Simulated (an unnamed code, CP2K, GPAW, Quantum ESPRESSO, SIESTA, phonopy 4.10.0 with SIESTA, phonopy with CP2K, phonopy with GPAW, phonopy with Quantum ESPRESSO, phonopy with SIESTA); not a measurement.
The system is TiSn, space group F-43m.

The structure is cubic, space group F-43m (No. 216). The conventional cell has a = 6.121 Å, b = 6.121 Å, c = 6.121 Å, α = 90.00°, β = 90.00°, γ = 90.00°. Nearest to Ti lie 4 Sn at 2.65 Å. Nearest to Sn lie 4 Ti at 2.65 Å. Farther neighbours are not listed.

```
Ti Sn
1.0
     0.00000    3.06042    3.06042
     3.06042    0.00000    3.06042
     3.06042    3.06042    0.00000
Ti Sn
1 1
Cartesian
  0.0000 0.0000 0.0000
  1.5302 1.5302 1.5302
```

Method: DFT LDA, numerical atomic orbitals (DZP), PseudoDojo norm-conserving pseudopotentials converted to PSML (phonopy 4.10.0 with SIESTA 5.4.2). Run with grid guard on, DZP basis, cutoff 800 Ry, orbital energy shift 0.002 Ry, smearing width 0.1 eV, 8×8×8 k-mesh, 1×1×1 supercell, displacement 0.02 Å, n displaced cells 2.

No LO-TO term; unit eigenvectors of the mass-weighted matrix.

Question: What does the calculation give for the vibrational modes at Γ?

2 atoms give 6 modes, of which three are translations at zero and 3 are optical. In the optical mode the centre of mass rests, so Ti takes the share M(Sn)/(M(Ti) + M(Sn)) = 71 % of the kinetic energy. The highest mode in this list at Γ lies at 234.5 cm⁻¹.

The modes at Γ (shares of kinetic energy by element, %):

| mode | frequency (cm⁻¹) | symmetry | Ti % | Sn % |
| --- | --- | --- | --- | --- |
| 1 | 0.0 | T2 | 29 | 71 |
| 2 | 0.0 | T2 | 29 | 71 |
| 3 | 0.0 | T2 | 29 | 71 |
| 4 | 234.5 | T2 | 71 | 29 |
| 5 | 234.5 | T2 | 71 | 29 |
| 6 | 234.5 | T2 | 71 | 29 |

Displacements in mode 4 (234.5 cm⁻¹), the largest set to 1:
```
Ti1  0.00  0.00  1.00
Sn2  0.00  0.00 -0.40
```

Run time: 70 s on 4 threads of Arm Neoverse V2, shared host (SIESTA, forces on displaced supercells, LDA, TiSn, 2 atoms, k-mesh 8×8×8, basis DZP, supercell 1×1×1).

[Host names and launcher messages were left out of these logs when they were recorded.]

[Logs are printed without paths, hosts, clocks, repeated set-up lines and the standing remarks that a program may print on its own settings, such as how far it seeks lower states.]

[Hosts, paths, dates, database ids (printed as entryN), source tags and the programs' standing remarks are cut or masked in the printed files.]

[This study's Quantum ESPRESSO runs used version 7.5.]
